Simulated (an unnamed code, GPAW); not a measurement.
**Cutoff, mesh and smearing for a 10-layer slab of Pd(110)**

How do cutoff, mesh, smearing and the dipole layer change the work function of a 10-layer slab of Pd(110)?

Main program and level: GPAW 26.7.0 and the unnamed code; unnamed-code plane waves; slab in vacuum with a dipole correction, relaxation, in the first sound run; inputs show where later runs differ.

### 1. The starting structure

The cell holds 10 atoms: 10 Pd. Cell: a = 3.890 Å, b = 2.751 Å, c = 30.378 Å, α = 90.0°, β = 90.0°, γ = 90.0°. Vacuum lies along c.

### 2. Relaxing the atoms

Forces are removed first; all later runs use this geometry. The lowest 5 atoms are held at bulk positions and keep their forces.

The input, input.yaml:

```yaml
crystal:
  lattice:
    - [3.89, 0.0, 0.0]
    - [0.0, 2.7506453788, 0.0]
    - [0.0, 0.0, 30.3779042047]
  atoms:
    - { symbol: Pd, position: [0.5, 0.5, 0.2962679696] }
    - { symbol: Pd, position: [0.0, 0.0, 0.3415417541] }
    - { symbol: Pd, position: [0.5, 0.5, 0.3868155387] }
    - { symbol: Pd, position: [0.0, 0.0, 0.4320893232] }
    - { symbol: Pd, position: [0.5, 0.5, 0.4773631077] }
    - { symbol: Pd, position: [0.0, 0.0, 0.5226368923] }
    - { symbol: Pd, position: [0.5, 0.5, 0.5679106768] }
    - { symbol: Pd, position: [0.0, 0.0, 0.6131844613] }
    - { symbol: Pd, position: [0.5, 0.5, 0.6584582459] }
    - { symbol: Pd, position: [0.0, 0.0, 0.7037320304] }
kpoints:
  mp_grid: { grid: [8, 11, 1] }
hamiltonian:
  xc: pbe
scf:
  occupations: { method: fermi_dirac, width: 0.1 }
efield:
  axis: 3
  dipole_correction: true
  ramp_width: 0.05
relax:
  f_tol: 0.02
  max_steps: 60
  constraints: [{ sites: [0, 1, 2, 3, 4] }]
output:
  write_potential: true
  write_density: true
  volumetric_format: npy
```

Started as:

```bash
$ dft run input.yaml --threads 4 --pin off --max-ram 8192MiB --backend cpu --events-out ev --progress --plain --runs-dir out
```

Numbers of over 12 decimals in the logs are rounded to 6 here.

Log:

```text
Engine: dft, aarch64-unknown-linux-gnu
Pseudopotentials: kind: paw
Pseudopotential: Pd, paw, valence charge 18, recommended cutoff 420 eV (normal), Pd.paw
Functional definition: PBE
  parameter kappa = 0.804
  parameter beta = 0.066725
  exchange = pbe_x(kappa = kappa, mu = beta*pi^2/3)
  correlation = pbe_c(beta = beta)
Crystal: 10 atoms, lattice volume = 325.044 Å³
Basis set: ecut = 420 eV, 6381 PW (Γ), exchange–correlation on 54×40×432 points (8 copies of the dense FFT grid, shifted against one another)
Bands: 108, of which v1, the nominal top of the filled ones, is band 90 counted from 1 (89 counted from 0)
Symmetry: 4 space group operations
k-points: 30 of 88
Non-local potential: Pd, projectors of the file, l = 0: 2, l = 1: 2, l = 2: 2, l = 3: 1
PAW form: soft (Blöchl's): semilocal exchange-correlation on the pseudo side does not see the compensation charge
PAW one-centre angular grid: Pd, 590 points (default); XC on 64 Gauss nodes
Initial density: superposition of atomic densities (neutral atoms: chi_scale 0, normalization atom), corrected by the library's trained network
Initial wavefunctions: pseudopotential atomic-orbital guess
Functional: x = pbe(κ = 0.804, μ = 0.219515), c = pbe(β = 0.066725)
SCF iter   1: F=—  HF=-69726.656754 eV  |F-HF|=—  |Δ(HF+E_count)|=         —  Δρ=1.38e-2  dr2=8.55e0  ethr=1.77e-3  p=0.000 e·Å  D=2.77e-13 V/Å  ΔV_dip=-0.00 eV  dr2_dipole=8.64e-7  V_vac-E_F(+/−)=4.46/4.46 eV  ⟨swp⟩=7.0  Hψ=12837  notcnv=0  defer=92
efield: sawtooth ramp at fractional position 0.9750 (placed from the atoms, in the widest stretch of the axis that holds none; the zero of the levels goes with the place), width 0.0500; the density the first Hamiltonian is built on has a dipole p = 0.000 e·Å; the dipole correction subtracts the counter field D = 2.77e-13 V/Å, which shifts the + side's vacuum level by -0.00 eV against the − side's; the planar-averaged density in the ramp window peaks in size at 9.3e-7 e/Å³
preconditioner: auto → LDOS  [metal: Δε(μ)=0.003 eV  Ē_g=7.132 eV  σ=0.100 eV  W_gap=0.01  n_scr=78 (ndim 8)  ℏωp=20.6 eV  f_vac=0.509  D(μ)=20.10/eV (n_scr^D=222)  β→1.0]
SCF iter   2: F=—  HF=-69726.571144 eV  |F-HF|=—  |Δ(HF+E_count)|=   8.56e-2  Δρ=4.93e-3  dr2=1.66e-1  ethr=1.77e-3  p=0.000 e·Å  D=3.96e-5 V/Å  ΔV_dip=-0.00 eV  dr2_dipole=3.20e-6  V_vac-E_F(+/−)=4.87/4.87 eV  ⟨swp⟩=2.3  Hψ=3967  notcnv=0  defer=158
SCF iter   3: F=—  HF=-69726.577129 eV  |F-HF|=—  |Δ(HF+E_count)|=   5.99e-3  Δρ=2.23e-3  dr2=7.89e-2  ethr=9.23e-5  p=-0.000 e·Å  D=-7.93e-6 V/Å  ΔV_dip=0.00 eV  dr2_dipole=3.81e-7  V_vac-E_F(+/−)=4.74/4.74 eV  ⟨swp⟩=2.0  Hψ=4874  notcnv=0  defer=169
SCF iter   4: F=—  HF=-69726.571498 eV  |F-HF|=—  |Δ(HF+E_count)|=   5.63e-3  Δρ=9.05e-4  dr2=3.41e-3  ethr=4.39e-5  p=0.000 e·Å  D=6.65e-6 V/Å  ΔV_dip=-0.00 eV  dr2_dipole=3.84e-8  V_vac-E_F(+/−)=4.80/4.80 eV  ⟨swp⟩=2.0  Hψ=4585  notcnv=0  defer=169
SCF iter   5: F=—  HF=-69726.572133 eV  |F-HF|=—  |Δ(HF+E_count)|=   6.35e-4  Δρ=3.91e-4  dr2=1.24e-3  ethr=1.89e-6  p=0.000 e·Å  D=2.09e-6 V/Å  ΔV_dip=-0.00 eV  dr2_dipole=1.26e-8  V_vac-E_F(+/−)=4.79/4.79 eV  ⟨swp⟩=2.8  Hψ=5081  notcnv=0  defer=159
SCF iter   6: F=—  HF=-69726.572175 eV  |F-HF|=—  |Δ(HF+E_count)|=   4.18e-5  Δρ=2.29e-4  dr2=3.57e-4  ethr=6.90e-7  p=0.000 e·Å  D=3.75e-7 V/Å  ΔV_dip=-0.00 eV  dr2_dipole=5.41e-11  V_vac-E_F(+/−)=4.79/4.79 eV  ⟨swp⟩=1.5  Hψ=3179  notcnv=0  defer=159
SCF iter   7: F=—  HF=-69726.572142 eV  |F-HF|=—  |Δ(HF+E_count)|=   3.21e-5  Δρ=7.49e-5  dr2=4.12e-5  ethr=1.98e-7  p=-0.000 e·Å  D=-9.65e-7 V/Å  ΔV_dip=0.00 eV  dr2_dipole=9.47e-11  V_vac-E_F(+/−)=4.79/4.79 eV  ⟨swp⟩=1.1  Hψ=3276  notcnv=0  defer=159
SCF iter   8: F=-69726.572159 eV  HF=-69726.572162 eV  |F-HF|=2.21e-6  |Δ(HF+E_count)|=   1.92e-5  Δρ=3.46e-5  dr2=8.11e-6  ethr=5.56e-9  p=-0.000 e·Å  D=-2.31e-7 V/Å  ΔV_dip=0.00 eV  dr2_dipole=9.45e-10  V_vac-E_F(+/−)=4.79/4.79 eV  ⟨swp⟩=12.3  Hψ=30046  notcnv=0
SCF 1 converged in 8 iterations: F = -69726.572159 eV  dr2 = 8.11e-6
  Residual-converged pass: ⟨swp⟩=1.0  Hψ=3360  notcnv=0  max |occ|·‖R‖ = 7.0e-9 eV (tolerance 1.0e-8 eV)  dr2=8.11e-6  dr2_onsite=2.82e-7  max |Δocc| = 2.2e-11
  greatest PAW one-centre occupation: 0.999 electrons in one spin orbital (limit 2), on the Pd atom at site 9 (counted from 0), in its partial waves of l = 0
relax step   1: F+E_penalty+E_count = -69726.57215938 eV  Δ(F+E_penalty+E_count) = +0.000e0 eV  max|allowed force component| = 5.735e-1 eV/Å  Δτ_max = 0.0000 Å  (8 SCF iters, dr2 threshold 1.00e-5 eV, accepted)
Initial density: handed on by an earlier stage of this run
Initial wavefunctions: those handed on with the density
iter 1 solved again at ethr=5.46e-4 eV; its pass at ethr=3.10e-3 eV (dr2=9.84e-1 eV) is discarded
SCF iter   1: F=—  HF=-69726.727236 eV  |F-HF|=—  |Δ(HF+E_count)|=         —  Δρ=1.21e-2  dr2=8.92e-1  ethr=5.46e-4  p=-0.000 e·Å  D=-2.78e-7 V/Å  ΔV_dip=0.00 eV  dr2_dipole=1.63e-1  V_vac-E_F(+/−)=4.80/4.80 eV  ⟨swp⟩=1.3  Hψ=11885  notcnv=0  defer=167
efield: sawtooth ramp at fractional position 0.9750 (handed on by an earlier solve), width 0.0500; the density the first Hamiltonian is built on has a dipole p = -0.000 e·Å; the dipole correction subtracts the counter field D = -2.78e-7 V/Å, which shifts the + side's vacuum level by +0.00 eV against the − side's; the planar-averaged density in the ramp window peaks in size at 2.1e-6 e/Å³
preconditioner: auto → LDOS  [metal: Δε(μ)=0.003 eV  Ē_g=7.174 eV  σ=0.100 eV  W_gap=0.01  n_scr=78 (ndim 8)  ℏωp=20.6 eV  f_vac=0.505  D(μ)=20.82/eV (n_scr^D=238)  β→1.0]
SCF iter   2: F=—  HF=-69726.713884 eV  |F-HF|=—  |Δ(HF+E_count)|=   1.34e-2  Δρ=8.12e-3  dr2=4.44e-1  ethr=4.95e-4  p=0.009 e·Å  D=4.90e-3 V/Å  ΔV_dip=-0.15 eV  dr2_dipole=8.99e-3  V_vac-E_F(+/−)=4.64/4.79 eV  ⟨swp⟩=2.2  Hψ=5282  notcnv=0  defer=167
SCF iter   3: F=—  HF=-69726.631664 eV  |F-HF|=—  |Δ(HF+E_count)|=   8.22e-2  Δρ=2.79e-3  dr2=5.57e-2  ethr=2.47e-4  p=-0.003 e·Å  D=-1.92e-3 V/Å  ΔV_dip=0.06 eV  dr2_dipole=4.30e-3  V_vac-E_F(+/−)=4.85/4.79 eV  ⟨swp⟩=2.1  Hψ=5303  notcnv=0  defer=171
SCF iter   4: F=—  HF=-69726.623279 eV  |F-HF|=—  |Δ(HF+E_count)|=   8.39e-3  Δρ=9.36e-4  dr2=7.72e-3  ethr=3.10e-5  p=-0.002 e·Å  D=-9.13e-4 V/Å  ΔV_dip=0.03 eV  dr2_dipole=5.24e-4  V_vac-E_F(+/−)=4.82/4.79 eV  ⟨swp⟩=2.6  Hψ=5063  notcnv=0  defer=171
SCF iter   5: F=—  HF=-69726.623286 eV  |F-HF|=—  |Δ(HF+E_count)|=   6.81e-6  Δρ=5.12e-4  dr2=1.99e-3  ethr=4.29e-6  p=-0.002 e·Å  D=-9.08e-4 V/Å  ΔV_dip=0.03 eV  dr2_dipole=3.25e-5  V_vac-E_F(+/−)=4.82/4.79 eV  ⟨swp⟩=1.6  Hψ=3910  notcnv=0  defer=173
SCF iter   6: F=—  HF=-69726.623258 eV  |F-HF|=—  |Δ(HF+E_count)|=   2.80e-5  Δρ=2.79e-4  dr2=5.31e-4  ethr=1.10e-6  p=-0.002 e·Å  D=-1.00e-3 V/Å  ΔV_dip=0.03 eV  dr2_dipole=3.46e-6  V_vac-E_F(+/−)=4.82/4.79 eV  ⟨swp⟩=1.3  Hψ=3222  notcnv=0  defer=173
SCF iter   7: F=—  HF=-69726.623241 eV  |F-HF|=—  |Δ(HF+E_count)|=   1.68e-5  Δρ=1.01e-4  dr2=1.04e-4  ethr=2.95e-7  p=-0.002 e·Å  D=-9.42e-4 V/Å  ΔV_dip=0.03 eV  dr2_dipole=6.05e-6  V_vac-E_F(+/−)=4.82/4.79 eV  ⟨swp⟩=1.5  Hψ=3276  notcnv=0  defer=173
SCF iter   8: F=-69726.623226 eV  HF=-69726.623242 eV  |F-HF|=1.61e-5  |Δ(HF+E_count)|=   1.06e-6  Δρ=3.42e-5  dr2=1.84e-5  ethr=1.14e-8  p=-0.002 e·Å  D=-8.90e-4 V/Å  ΔV_dip=0.03 eV  dr2_dipole=2.05e-7  V_vac-E_F(+/−)=4.82/4.79 eV  ⟨swp⟩=11.3  Hψ=28533  notcnv=0
SCF 2 converged in 8 iterations: F = -69726.623226 eV  dr2 = 1.84e-5
  greatest PAW one-centre occupation: 0.999 electrons in one spin orbital (limit 2), on the Pd atom at site 0 (counted from 0), in its partial waves of l = 0
relax step   2: F+E_penalty+E_count = -69726.62322581 eV  Δ(F+E_penalty+E_count) = -5.107e-2 eV  max|allowed force component| = 3.985e-2 eV/Å  Δτ_max = 0.1931 Å  (8 SCF iters, dr2 threshold 2.06e-5 eV, accepted)
SCF iter   1: F=—  HF=-69726.624647 eV  |F-HF|=—  |Δ(HF+E_count)|=         —  Δρ=1.32e-3  dr2=1.41e-2  ethr=4.95e-5  p=-0.002 e·Å  D=-8.90e-4 V/Å  ΔV_dip=0.03 eV  dr2_dipole=5.98e-3  V_vac-E_F(+/−)=4.82/4.79 eV  ⟨swp⟩=3.0  Hψ=5972  notcnv=0  defer=176
efield: sawtooth ramp at fractional position 0.9750 (handed on by an earlier solve), width 0.0500; the density the first Hamiltonian is built on has a dipole p = -0.002 e·Å; the dipole correction subtracts the counter field D = -8.90e-4 V/Å, which shifts the + side's vacuum level by +0.03 eV against the − side's; the planar-averaged density in the ramp window peaks in size at 2.0e-6 e/Å³
preconditioner: auto → LDOS  [metal: Δε(μ)=0.002 eV  Ē_g=7.172 eV  σ=0.100 eV  W_gap=0.00  n_scr=78 (ndim 8)  ℏωp=20.6 eV  f_vac=0.504  D(μ)=20.99/eV (n_scr^D=238)  β→1.0]
SCF iter   2: F=—  HF=-69726.624213 eV  |F-HF|=—  |Δ(HF+E_count)|=   4.35e-4  Δρ=7.64e-4  dr2=5.93e-3  ethr=7.85e-6  p=-0.000 e·Å  D=-1.47e-4 V/Å  ΔV_dip=0.00 eV  dr2_dipole=1.65e-3  V_vac-E_F(+/−)=4.80/4.79 eV  ⟨swp⟩=2.0  Hψ=5374  notcnv=0  defer=174
SCF iter   3: F=—  HF=-69726.623560 eV  |F-HF|=—  |Δ(HF+E_count)|=   6.53e-4  Δρ=3.81e-4  dr2=7.30e-4  ethr=3.30e-6  p=-0.002 e·Å  D=-1.26e-3 V/Å  ΔV_dip=0.04 eV  dr2_dipole=5.98e-6  V_vac-E_F(+/−)=4.83/4.79 eV  ⟨swp⟩=2.0  Hψ=4854  notcnv=0  defer=174
SCF iter   4: F=—  HF=-69726.623427 eV  |F-HF|=—  |Δ(HF+E_count)|=   1.33e-4  Δρ=1.16e-4  dr2=8.53e-5  ethr=4.05e-7  p=-0.002 e·Å  D=-1.02e-3 V/Å  ΔV_dip=0.03 eV  dr2_dipole=8.01e-7  V_vac-E_F(+/−)=4.82/4.79 eV  ⟨swp⟩=2.8  Hψ=5381  notcnv=0  defer=174
SCF iter   5: F=—  HF=-69726.623778 eV  |F-HF|=—  |Δ(HF+E_count)|=   3.51e-4  Δρ=6.39e-5  dr2=4.29e-5  ethr=4.74e-8  p=-0.002 e·Å  D=-9.82e-4 V/Å  ΔV_dip=0.03 eV  dr2_dipole=1.32e-9  V_vac-E_F(+/−)=4.82/4.79 eV  ⟨swp⟩=1.9  Hψ=4170  notcnv=0  defer=174
SCF iter   6: F=—  HF=-69726.623780 eV  |F-HF|=—  |Δ(HF+E_count)|=   1.88e-6  Δρ=4.80e-5  dr2=1.45e-5  ethr=2.38e-8  p=-0.002 e·Å  D=-9.94e-4 V/Å  ΔV_dip=0.03 eV  dr2_dipole=6.07e-8  V_vac-E_F(+/−)=4.82/4.79 eV  ⟨swp⟩=1.0  Hψ=3101  notcnv=0  defer=174
SCF iter   7: F=—  HF=-69726.623781 eV  |F-HF|=—  |Δ(HF+E_count)|=   3.19e-7  Δρ=1.61e-5  dr2=1.86e-6  ethr=8.07e-9  p=-0.002 e·Å  D=-9.69e-4 V/Å  ΔV_dip=0.03 eV  dr2_dipole=1.14e-7  V_vac-E_F(+/−)=4.82/4.79 eV  ⟨swp⟩=1.3  Hψ=3190  notcnv=0  defer=174
SCF iter   8: F=—  HF=-69726.623781 eV  |F-HF|=—  |Δ(HF+E_count)|=   1.70e-7  Δρ=4.38e-6  dr2=1.50e-7  ethr=1.03e-9  p=-0.002 e·Å  D=-9.65e-4 V/Å  ΔV_dip=0.03 eV  dr2_dipole=3.32e-9  V_vac-E_F(+/−)=4.82/4.79 eV  ⟨swp⟩=2.0  Hψ=4082  notcnv=0  defer=174
SCF iter   9: F=-69726.623781 eV  HF=-69726.623781 eV  |F-HF|=1.09e-8  |Δ(HF+E_count)|=   7.29e-8  Δρ=2.29e-6  dr2=3.32e-8  ethr=5.56e-11  p=-0.002 e·Å  D=-9.68e-4 V/Å  ΔV_dip=0.03 eV  dr2_dipole=1.17e-11  V_vac-E_F(+/−)=4.82/4.79 eV  ⟨swp⟩=9.8  Hψ=22095  notcnv=0
SCF 3 converged in 9 iterations: F = -69726.623781 eV  dr2 = 3.32e-8
relax step   3: F+E_penalty+E_count = -69726.62378083 eV  Δ(F+E_penalty+E_count) = -5.550e-4 eV  max|allowed force component| = 5.136e-3 eV/Å  Δτ_max = 0.0170 Å  (9 SCF iters, accepted)
NSCF: frozen V_eff on 30 k-points
the band table was solved once a step of the walk had ended and its energy, with any forces and stress, was formed, with the checks that follow a solve (16933 applications of the Hamiltonian). They found nothing against the state; the energy, forces and stress were not computed again (output.eigenvalues in the input reference)
WARN: The output density's exchange-correlation potential varies sharply where the density is thin. Do not read a vacuum level from v_tot or v_xc, or from such a field of the output density. On a cell that repeats whose density bears no net charge and no dipole along the vacuum's axis use v_es (v_loc + v_h of the components); under efield.dipole_correction with no amplitude use v_es + v_field, which holds any externa [...]
SCF converged after 9 iterations
Free energy (F): -69726.623781 eV
Harris-Foulkes:  -69726.623781 eV  (|F-HF|=1.09e-8)
Internal energy: -69725.957123 eV  (E = F + TS)
E sigma→0 (E₀):  -69726.290452 eV
Entropy (-TS):   -0.666658 eV (-66.666 meV/atom)
Fermi energy:    6.363798 eV
Dipole field:    D = -0.000964 V/Å  (p = -0.001732 e·Å, saw-weighted, corrected)
Work function:   Φ+ = 4.8210 eV   Φ− = 4.7917 eV
Levels:          The Fermi level and band energies are counted from a zero that moves with the ramp; work functions are not
--- Per-component energies (eV) ---
  E_band       = -3755.069160
  E_kinetic    = 5135.795141
  E_local      = -423727.635066  (includes V_loc(G=0)·N_el)
  E_nonlocal   = 2174.670113
  E_hartree    = 209035.325372
  E_xc         = -1683.280241
  E_vxc        = -2111.289318  (∫ρ·V_xc dr)
  E_paw        = -37504.297424  (= ΣΔE_a)
  E_vpaw       = -3297.268534  (= ΣTr[D̂ρ^β])
  E_aug_tail   = 0.002218  (compensation charges beyond the density's cutoff)
  E_efield     = 0.000001  (sawtooth field / dipole correction)
  E_vefield    = 0.010760  (∫n·V_field dr)
  E_ewald      = 176843.462764
  E_smearing   = -0.666658  (= −TS)
  E_closure    = 0.000000  (closes the sum)
  Σ components = -69726.623781   (vs F -69726.623781, Δ=0.00e0)
--- Forces (eV/Å), atoms counted from 1 ---
  atom   1  Pd     0.00000000     0.00000000     0.09736427
  atom   2  Pd     0.00000000     0.00000000    -0.57454230
  atom   3  Pd     0.00000000     0.00000000    -0.07654488
  atom   4  Pd     0.00000000     0.00000000     0.22962591
  atom   5  Pd     0.00000000     0.00000000     0.32376813
  atom   6  Pd     0.00000000     0.00000000    -0.00300995
  atom   7  Pd     0.00000000     0.00000000    -0.00161590
  atom   8  Pd     0.00000000     0.00000000     0.00222359
  atom   9  Pd     0.00000000     0.00000000    -0.00235466
  atom  10  Pd     0.00000000     0.00000000     0.00513639
  max |Σ_I F_I| component: 5.06e-5 eV/Å
--- Band table (eV; the first three rows and the last of 30) ---
  k-point 0: bands = [... 86 lower, 5.9516, 6.0040, 6.0553, 6.2369, 6.2844, 6.3632, 6.5141, 6.5994, ... 14 higher]
  k-point 1: bands = [... 86 lower, 5.8798, 5.9980, 6.0964, 6.1105, 6.2189, 6.2713, 6.4816, 6.6126, ... 14 higher]
  k-point 2: bands = [... 86 lower, 5.7537, 5.8665, 5.9088, 6.1780, 6.1819, 6.4584, 6.5498, 6.6114, ... 14 higher]
  k-point 29: bands = [... 86 lower, 6.3305, 6.3343, 6.4656, 6.4704, 7.9963, 7.9976, 9.2252, 9.2380, ... 14 higher]
--- Relaxed structure (3 steps of the walk, 3 accepted, 0 SCFs on fresh bases) ---
  F+E_penalty+E_count = -69726.62378083 eV   max|allowed force component| = 5.136e-3 eV/Å
  atoms:
    - { symbol: Pd, position: [0.5, 0.5, 0.2962679696] }
    - { symbol: Pd, position: [0.0, 0.0, 0.341542] }
    - { symbol: Pd, position: [0.5, 0.5, 0.386816] }
    - { symbol: Pd, position: [0.0, 0.0, 0.4320893232] }
    - { symbol: Pd, position: [0.5, 0.5, 0.4773631077] }
    - { symbol: Pd, position: [0.0, 0.0, 0.524558] }
    - { symbol: Pd, position: [0.5, 0.5, 0.570820] }
    - { symbol: Pd, position: [0.0, 0.0, 0.617398] }
    - { symbol: Pd, position: [0.5, 0.5, 0.665185] }
    - { symbol: Pd, position: [0.0, 0.0, 0.708366] }
```

It took 3 min on 4 threads of Arm Neoverse N1, shared host; peak memory 1.4 GiB; 12 min of CPU time.

The steps of the relaxation:

```csv
step,energy less that of the first step (eV),largest force component (eV/Å)
1,0.0000,0.5735
2,-0.0511,0.0399
3,-0.0516,0.0051
```

The run keeps the 4 symmetry operations that it works with, so distortions that break them were not tested.

The atoms that moved most (Å):

```csv
atom,dx,dy,dz,length
Pd9,0.000,0.000,0.204,0.204
Pd10,0.000,0.000,0.141,0.141
Pd8,0.000,0.000,0.128,0.128
Pd7,0.000,0.000,0.088,0.088
Pd6,0.000,0.000,0.058,0.058
```

The relaxed structure:

```cif
data_structure
_symmetry_space_group_name_H-M 'P 1'
_symmetry_Int_Tables_number 1
_cell_length_a 3.8900
_cell_length_b 2.7506
_cell_length_c 30.3779
_cell_angle_alpha 90.000
_cell_angle_beta 90.000
_cell_angle_gamma 90.000
_cell_volume 325.04
loop_
_atom_site_label
_atom_site_type_symbol
_atom_site_fract_x
_atom_site_fract_y
_atom_site_fract_z
_atom_site_occupancy
Pd1 Pd 0.50000 0.50000 0.29627 1
Pd2 Pd 0.00000 0.00000 0.34154 1
Pd3 Pd 0.50000 0.50000 0.38682 1
Pd4 Pd 0.00000 0.00000 0.43209 1
Pd5 Pd 0.50000 0.50000 0.47736 1
Pd6 Pd 0.00000 0.00000 0.52456 1
Pd7 Pd 0.50000 0.50000 0.57082 1
Pd8 Pd 0.00000 0.00000 0.61740 1
Pd9 Pd 0.50000 0.50000 0.66519 1
Pd10 Pd 0.00000 0.00000 0.70837 1
```

Numbers from this step:

```yaml
free_energy: -69726.6238 eV
smearing_term_ts: 0.6667 eV
symmetry_operations: 4
upper_work_function: 4.821 eV
lower_work_function: 4.792 eV
dipole_along_the_normal: -0.001732 e·Å
dipole_field: -9.64e-4 V/Å
vacuum_level_above: 11.18 eV
vacuum_level_below: 11.16 eV
```

The electrostatic potential energy of an electron (with the applied field's), less the Fermi level, planar mean oscillates, so the rows of the table below give means over windows of 1.41 Å about each position, cut where the curve ends. Its maxima inside the range that stand out by 2 % of the span (Å: eV): 9.7: -6.67, 11.1: -7.04, 12.4: -7.09, 13.8: -7.00, 15.2: -6.07, 16.6: -6.48, 18.0: -6.36, 19.5: -5.83, 20.8: -7.72. Its minima: 9.0: -9.85, 10.4: -10.4, 11.8: -10.5, 13.1: -10.5, 14.5: -10.4, 15.9: -10.3, 17.3: -10.3, 18.7: -10.2, 20.3: -10.4, 21.5: -10.0.

The electrostatic potential energy of an electron (with the applied field's), less the Fermi level, planar mean by z; means over each step:

```csv
z (Å),"electrostatic potential energy of an electron (with the applied field's), less the Fermi level, planar mean (eV)"
0.70,4.80
2.11,4.79
3.52,4.79
4.93,4.79
6.34,4.75
7.75,2.63
9.16,-7.68
10.57,-8.55
11.98,-8.65
13.39,-8.63
14.80,-8.19
16.21,-8.28
17.62,-8.26
19.03,-8.00
20.44,-8.76
21.85,-5.26
23.26,4.31
24.67,4.81
26.08,4.82
27.49,4.82
28.90,4.82
```

The valence density, planar mean oscillates, so the rows of the table below give means over windows of 1.41 Å about each position, cut where the curve ends. Its maxima inside the range that stand out by 2 % of the span (Å: e/Å³): 9.0: 1.60, 10.4: 1.65, 11.8: 1.64, 13.1: 1.64, 14.5: 1.64, 15.9: 1.63, 17.3: 1.64, 18.7: 1.63, 20.3: 1.64, 21.5: 1.61. Its minima: 9.7: 0.748, 11.1: 0.755, 12.4: 0.764, 13.8: 0.747, 15.2: 0.662, 16.6: 0.708, 18.0: 0.695, 19.5: 0.660, 20.8: 0.863.

Table of valence density, planar mean by z; means over each step:

z (Å), valence density, planar mean (e/Å³) and a bar:
```
     4.93       0.00 
     6.34       0.00 
     7.75       0.13 ###
     9.16       1.17 ############################
    10.57       1.22 #############################
    11.98       1.22 #############################
    13.39       1.22 #############################
    14.80       1.18 ############################
    16.21       1.19 #############################
    17.62       1.19 ############################
    19.03       1.17 ############################
    20.44       1.25 ##############################
    21.85       0.96 #######################
    23.26       0.02 #
    24.67       0.00 
    26.08       0.00
```

The relaxation lowered the energy of the cell by 0.0516 eV.

(Continued in part 2 of 3.)

[Logs are printed without paths, hosts, clocks, repeated set-up lines and the standing remarks that a program may print on its own settings, such as how far it seeks lower states.]

[Hosts, paths, dates, database ids (printed as entryN), source tags and the programs' standing remarks are cut or masked in the printed files.]
